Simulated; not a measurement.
# Simulated STM of Be(0001)-(√3×√3)R30°-As, fcc site, part 2 of 2

Aim: Tersoff-Hamann images and vacuum spectra of Be(0001)-(√3×√3)R30°-As, fcc site.

Plane-wave DFT, r2SCAN, built-in PAW (the session's first sound run).

So far, work function, upper face (eV): step 2 (relaxing the slab) 5.21; step 3 (images and spectra) 5.21.

## (4) Another functional: hamiltonian.xc = "lda"

This step: plane-wave DFT, LDA, built-in PAW; Tersoff-Hamann images, but for the change named below.

The geometry is kept and the functional is LDA; other changes against the main runs: but for the change named below files and cutoff 500 → 420.

File input.yaml:

```yaml
crystal:
  lattice:
    - [3.9663963493, 0.0, 0.0]
    - [1.9831981747, 3.435, 0.0]
    - [0.0, 0.0, 24.1317495328]
  atoms:
    - { symbol: Be, position: [0.0, 0.3333333333, 0.3522330608] }
    - { symbol: Be, position: [0.3333333333, 0.6666666667, 0.3522330608] }
    - { symbol: Be, position: [0.6666666667, 0.0, 0.3522330608] }
    - { symbol: Be, position: [1.7e-09, 0.0, 0.4265838656] }
    - { symbol: Be, position: [0.3333333333, 0.3333333317, 0.4265838656] }
    - { symbol: Be, position: [0.666666665, 0.6666666683, 0.4265838656] }
    - { symbol: Be, position: [-0.0007611815, 0.3340945148, 0.5016920277] }
    - { symbol: Be, position: [0.3333333333, 0.6659054852, 0.5016920277] }
    - { symbol: Be, position: [0.6674278481, 0.0, 0.5016920277] }
    - { symbol: Be, position: [-0.0050254846, 0.0, 0.5773701995] }
    - { symbol: Be, position: [0.3333333333, 0.338358818, 0.5773701995] }
    - { symbol: Be, position: [0.6716921513, 0.661641182, 0.5773701995] }
    - { symbol: As, position: [0.3333333333, 1.0, 0.6505063731] }
kpoints:
  mp_grid: { grid: [18, 18, 1] }
hamiltonian:
  xc: lda
scf:
  occupations: { method: fermi_dirac, width: 0.05 }
  convergence: { dr2_threshold: 1.0e-09 }
  n_extra_bands: 26
efield:
  axis: 3
  dipole_correction: true
  ramp_position: 0.97
  ramp_width: 0.06
output:
  band_densities: [{ e_range: [-1.0, 0] }, { e_range: [0, 1.0] }]
  write_potential: true
  write_density: true
  volumetric_format: npy
```

The run is started by

```console
$ dft run input.yaml --threads 4 --pin off --max-ram 6144MiB --backend cpu --events-out ev --progress --plain --runs-dir out
```

Elapsed: 18 s, on 4 threads of Arm Neoverse V1, shared host; peak memory 1 GiB.

Numbers from this step:

```
energy at zero smearing        : -5828.8607 eV
work function, upper face      : 5.260 eV
work function, lower face      : 5.480 eV
dipole along the normal        : 0.01658 e·Å
decay constant at -1 V         : 1.384 Å⁻¹
decay constant at +1 V         : 1.254 Å⁻¹
step between the vacuum levels : -0.2202 eV
```

Tip height over the top atom over a1 and a2. Constant current at the density 1.261e-05 e/Å^3, sample bias -1 V.

Ten even steps from '0' (3.39 Å) to '9' (3.63 Å):
```
456778999999998766543221223
345678899999998876543221122
334567889999998876543221112
234456788899988876543321111
123445677888888776544321101
012344566778887776544321000
001233456667777766544321000
000123345566666665543321000
000012234455555555443321000
000011223344444444433221100
000001122233334443333221100
000011112222233333322221111
111111111222222222222221111
222222222211111111111112222
233333322221111000011112222
333444333322110000000112223
444444444332211000000112233
455555555443321000000012234
556666666554332100000012334
566677777665443210000012334
566778887776544321000012344
567788888877654432110112344
567888999888765433211112344
567889999998876543221112334
567889999999887654322112234
567789999999987665432212234
456788999999988765432222233
```
Columns: a1 from 0 to 0.963; rows upwards: a2 from 0 to 0.963.

Tip height over the top atom over a1 and a2. Constant current at the density 3.263e-05 e/Å^3, sample bias +1 V.

Values in Å, 12 rows by 16 columns, each cell a mean:
```
3.496 3.511 3.526 3.540 3.549 3.554 3.555 3.550 3.542 3.530 3.514 3.498 3.485 3.476 3.476 3.482
3.483 3.496 3.510 3.525 3.536 3.543 3.547 3.546 3.541 3.531 3.518 3.503 3.489 3.477 3.472 3.473
3.470 3.479 3.491 3.505 3.517 3.526 3.533 3.534 3.532 3.526 3.516 3.504 3.490 3.477 3.469 3.466
3.463 3.467 3.475 3.486 3.496 3.505 3.513 3.517 3.517 3.514 3.508 3.499 3.489 3.477 3.469 3.463
3.464 3.465 3.468 3.474 3.480 3.486 3.491 3.495 3.497 3.497 3.495 3.490 3.484 3.477 3.471 3.466
3.473 3.473 3.473 3.474 3.476 3.477 3.478 3.479 3.480 3.480 3.480 3.479 3.478 3.476 3.475 3.473
3.485 3.487 3.488 3.487 3.484 3.481 3.477 3.473 3.470 3.468 3.468 3.469 3.472 3.475 3.479 3.482
3.498 3.503 3.506 3.506 3.502 3.497 3.488 3.480 3.472 3.466 3.463 3.464 3.467 3.475 3.483 3.491
3.509 3.518 3.524 3.526 3.524 3.518 3.509 3.498 3.486 3.474 3.466 3.464 3.467 3.475 3.486 3.497
3.515 3.526 3.535 3.540 3.541 3.537 3.529 3.517 3.504 3.490 3.477 3.470 3.469 3.475 3.487 3.500
3.514 3.528 3.539 3.548 3.551 3.550 3.545 3.535 3.522 3.506 3.491 3.479 3.474 3.476 3.485 3.498
3.508 3.523 3.537 3.548 3.554 3.556 3.554 3.546 3.535 3.521 3.504 3.489 3.480 3.476 3.481 3.492
```
Columns: a1 from 0 to 0.963; rows upwards: a2 from 0 to 0.963.

The work function comes to 5.26 eV, +0.05 eV from the first level.

## (5) Another functional: hamiltonian.xc = "rpbe"

This step: plane-wave DFT, RPBE, built-in PAW; Tersoff-Hamann images, but for the change named below.

The geometry is kept and the functional is RPBE; other changes against the main runs: but for the change named below files and cutoff 500 → 420.

input.yaml, as its differences from that of step 4:

```diff
@@ -22,3 +22,3 @@
 hamiltonian:
-  xc: lda
+  xc: rpbe
 scf:
```

The job ended after 18 s (4 threads; peak memory 1.1 GiB; 69 s of CPU time).

This step gave:

```yaml
energy_at_zero_smearing: -5983.5199 eV
work_function_upper_face: 4.913 eV
work_function_lower_face: 5.212 eV
dipole_along_the_normal: 0.02251 e·Å
decay_constant_at_minus_1_v: 1.338 Å⁻¹
decay_constant_at_plus_1_v: 1.203 Å⁻¹
step_between_the_vacuum_levels: -0.2989 eV
```

Tip height over the top atom over a1 and a2. Constant current at the density 1.457e-05 e/Å^3, sample bias -1 V.

Ten even steps from '0' (3.38 Å) to '9' (3.64 Å):
```
456778999999998776543222223
345678899999998876543221122
334567889999998876543321112
234556788899988876554321111
123455677888888776554321101
112345567778887776554321000
001234456677777766544321000
000123345566666665543321000
000012334455555555443321100
000011223344455544433221100
000001122333344443333221100
000111112222333333322221111
111111112222222222222222111
222222222221111111111122222
333333322221111000111112222
334444333322110000000112233
444555444332211000000112233
455555555443321100000012334
556666666554332100000012334
566777777665443210000012344
567778887776554321000112345
567788888877655432110112345
567888999888765543211112345
567889999998876543321112334
567889999999887654322112234
567789999999987765432222234
456788999999988765433222233
```
Columns: a1 from 0 to 0.963; rows upwards: a2 from 0 to 0.963.

Tip height over the top atom over a1 and a2. Constant current at the density 4.010e-05 e/Å^3, sample bias +1 V.

Values in Å, 12 rows by 16 columns, each cell a mean:
```
3.49 3.51 3.53 3.55 3.56 3.56 3.56 3.56 3.55 3.54 3.52 3.50 3.48 3.47 3.47 3.48
3.48 3.49 3.51 3.53 3.54 3.55 3.56 3.56 3.55 3.54 3.52 3.50 3.49 3.47 3.47 3.47
3.46 3.47 3.49 3.51 3.52 3.53 3.54 3.54 3.54 3.53 3.52 3.50 3.49 3.47 3.46 3.46
3.46 3.46 3.47 3.48 3.50 3.51 3.52 3.52 3.52 3.52 3.51 3.50 3.49 3.47 3.46 3.46
3.46 3.46 3.46 3.47 3.48 3.48 3.49 3.49 3.50 3.50 3.49 3.49 3.48 3.47 3.46 3.46
3.47 3.47 3.47 3.47 3.47 3.47 3.47 3.47 3.48 3.48 3.48 3.47 3.47 3.47 3.47 3.47
3.48 3.48 3.49 3.48 3.48 3.48 3.47 3.47 3.46 3.46 3.46 3.46 3.47 3.47 3.47 3.48
3.50 3.50 3.51 3.51 3.50 3.50 3.49 3.48 3.47 3.46 3.46 3.46 3.46 3.47 3.48 3.49
3.51 3.52 3.53 3.53 3.53 3.52 3.51 3.50 3.48 3.47 3.46 3.46 3.46 3.47 3.48 3.50
3.52 3.53 3.54 3.55 3.55 3.54 3.53 3.52 3.50 3.49 3.47 3.46 3.46 3.47 3.48 3.50
3.52 3.53 3.55 3.56 3.56 3.56 3.55 3.54 3.53 3.51 3.49 3.48 3.47 3.47 3.48 3.50
3.51 3.53 3.54 3.56 3.56 3.57 3.56 3.56 3.54 3.52 3.50 3.49 3.48 3.47 3.48 3.49
```
Columns: a1 from 0 to 0.963; rows upwards: a2 from 0 to 0.963.

The work function comes to 4.91 eV, -0.30 eV from the first level.

## (6) The same run with other settings

This step: plane-wave DFT, r2SCAN, built-in PAW; Tersoff-Hamann images.

A run with a changed input: it repeats the earlier run that gave the images with kpoints.mp_grid.grid from [18, 18, 1] to [5, 5, 1]; its output block differs too.

input.yaml, as its differences from that of step 5:

```diff
@@ -20,5 +20,5 @@
 kpoints:
-  mp_grid: { grid: [18, 18, 1] }
+  mp_grid: { grid: [5, 5, 1] }
 hamiltonian:
-  xc: rpbe
+  xc: r2scan
 scf:
```

The job ended after 11 s (4 threads; peak memory 1.2 GiB).

```tsv
quantity	this run	earlier run	difference
work function, upper face (eV)	5.170	5.214	-0.044
work function, lower face (eV)	5.362	5.357	0.0045
dipole along the normal (e·Å)	0.01444	0.01081	0.0036
decay constant at -1 V (Å⁻¹)	1.376	1.400	-0.024
corrugation at -1 V, setpoint from 3.5 Å (Å)	0.1787	0.2459	-0.067
decay constant at +1 V (Å⁻¹)	1.308	1.282	0.026
corrugation at +1 V, setpoint from 3.5 Å (Å)	0.1781	0.1381	0.040
```

What moves beyond 0.01 in its unit (for the dipole 0.5 % and 5e-5 e·Å, for corrugations under 0.1 Å a tenth of their size): dipole along the normal (+0.00363 e·Å), corrugation at -1 V, setpoint from 3.5 Å (-0.0672 Å), work function, upper face (-0.0437 eV), corrugation at +1 V, setpoint from 3.5 Å (+0.0401 Å) and decay constant at +1 V (+0.0262 Å⁻¹), among others.

The change shows in the results, which are not taken further.

## (7) The same run with other settings

This step: plane-wave DFT, r2SCAN, built-in PAW; Tersoff-Hamann images, but for the change named below.

Another changed input: it repeats the earlier run that gave the images with hamiltonian.pseudopotentials to kind: paw, source: jth, scf.occupations.method from fermi_dirac to cold and scf.occupations.width from 0.05 to 0.005; its output block differs too.

input.yaml, as its differences from that of step 6:

```diff
@@ -20,7 +20,8 @@
 kpoints:
-  mp_grid: { grid: [5, 5, 1] }
+  mp_grid: { grid: [18, 18, 1] }
 hamiltonian:
   xc: r2scan
+  pseudopotentials: { kind: paw, source: jth }
 scf:
-  occupations: { method: fermi_dirac, width: 0.05 }
+  occupations: { method: cold, width: 0.005 }
   convergence: { dr2_threshold: 1.0e-09 }
```

It took 6.6 min on 4 threads; peak memory 5.2 GiB.

This step gave:

```
work function, upper face      : 5.230 eV
work function, lower face      : 5.373 eV
dipole along the normal        : 0.01070 e·Å
decay constant at -1 V         : 1.401 Å⁻¹
decay constant at +1 V         : 1.283 Å⁻¹
step between the vacuum levels : -0.1421 eV
```

Tip height over the top atom over a1 and a2. Constant current at the density 9.524e-06 e/Å^3, sample bias -1 V.

Ten even steps from '0' (3.38 Å) to '9' (3.63 Å), each cell a mean:
```
456678899999999887665432222223
345667889999999887765433211122
234566788899999887765543211112
123445677888888887765543211111
112334566777888877765543211000
001123445666777776665543211000
000112234455666666555443221000
000011223344455555544433221000
000001112233334444443332221100
100111111222222333333222221111
111111112222222222222222222111
222222222222111111111111122222
333333333332211100000001112223
444455544443322100000000112233
455566665554432210000000112334
556667776665543321100000112344
566777777776655432110000112345
567788888887766543221101122345
567788999988877654332111122345
567788999999988765443221122344
567788999999998876544322122334
556788999999999877654332222234
```
Columns: a1 from 0 to 0.967; rows upwards: a2 from 0 to 0.967.

Tip height over the top atom over a1 and a2. Constant current at the density 2.283e-05 e/Å^3, sample bias +1 V.

Ten even steps from '_' (3.45 Å) to '@' (3.58 Å), each cell a mean:
```
--==++****##%%%%@@@@@@@@@@@@@@%%####**++==--::::..........::
::--==++****##%%%%@@@@@@@@@@@@%%%%##**++==----::..........::
::::--==++++**##%%%%%%@@@@@@%%%%%%##**++++==--::......__....
....::--====++****####%%%%%%%%%%####**++++==--::....________
__....::----==++++****############****++++==--::....________
______..::::--====++++**************++++====--::....________
________....::::----====++++++++++++++====----::....________
__________......::::----================----::::....________
______________......::::::--------------::::::::......______
______________............::::::::::::::::::............____
............................................................
..::::::::::::::............__________________..............
::::::--------::::::::......____________________........::::
------========--------::::....____________________....::::::
======++++++++++++====----::::....________________....::----
==++++++**********++++====----::....______________....::----
==++******##########****++====--::::..____________....::--==
++++**######%%%%%%%%####****++==----::....________....::--==
++++**####%%%%%%%%%%%%%%####**++==----::....____......::--==
==++**##%%%%@@@@@@@@@@@@%%%%##**++====--::............::--==
==++**####%%@@@@@@@@@@@@@@%%%%##**++====--::..........::::--
==++++**##%%%%@@@@@@@@@@@@@@%%%%##**++==--::::..........::--
```
Columns: a1 from 0 to 0.967; rows upwards: a2 from 0 to 0.967.

```tsv
quantity	this run	earlier run	difference
work function, upper face (eV)	5.230	5.214	0.017
work function, lower face (eV)	5.373	5.357	0.015
dipole along the normal (e·Å)	0.01070	0.01081	-1.1e-4
decay constant at -1 V (Å⁻¹)	1.401	1.400	7.9e-4
corrugation at -1 V, setpoint from 3.5 Å (Å)	0.2458	0.2459	-1.1e-4
decay constant at +1 V (Å⁻¹)	1.283	1.282	0.0012
corrugation at +1 V, setpoint from 3.5 Å (Å)	0.1387	0.1381	6.1e-4
```

What moves beyond 0.01 in its unit (for the dipole 0.5 % and 5e-5 e·Å, for corrugations under 0.1 Å a tenth of their size): dipole along the normal (-0.000111 e·Å), work function, upper face (+0.0166 eV) and work function, lower face (+0.0151 eV).

## (8) Results

```
work function                                                         : 5.21 eV
filled states, sample bias -0.3 V, setpoint the mean density at 3.5 Å : corrugation 0.15 Å, highest over As
filled states, sample bias -1 V, setpoint the mean density at 3.5 Å   : corrugation 0.25 Å, highest over As
filled states, sample bias -2 V, setpoint the mean density at 3.5 Å   : corrugation 0.38 Å, highest over As
empty states, sample bias +0.3 V, setpoint the mean density at 3.5 Å  : corrugation 0.056 Å, highest over Be
empty states, sample bias +1 V, setpoint the mean density at 3.5 Å    : corrugation 0.14 Å, highest over As
empty states, sample bias +2 V, setpoint the mean density at 3.5 Å    : corrugation 0.087 Å, highest over As
```

In words: The bright spots lie over As in the filled states and over Be or, by bias and height, over As in the empty states, with corrugations from 0.056 to 0.38 Å. Between 3 and 5 Å the density falls as exp(−2κz) with κ from 1.15 to 1.46 Å⁻¹, so the current drops by a factor of 10 to 19 per ångström. The Tersoff-Hamann model takes an s-wave tip and leaves out forces between tip and sample. The in-plane cell was held at the value typed in, not relaxed. Spin-orbit coupling is left out.

[Logs are printed without paths, hosts, clocks, repeated set-up lines and the standing remarks that a program may print on its own settings, such as how far it seeks lower states.]

[Hosts, paths, dates, database ids (printed as entryN), source tags and the programs' standing remarks are cut or masked in the printed files.]
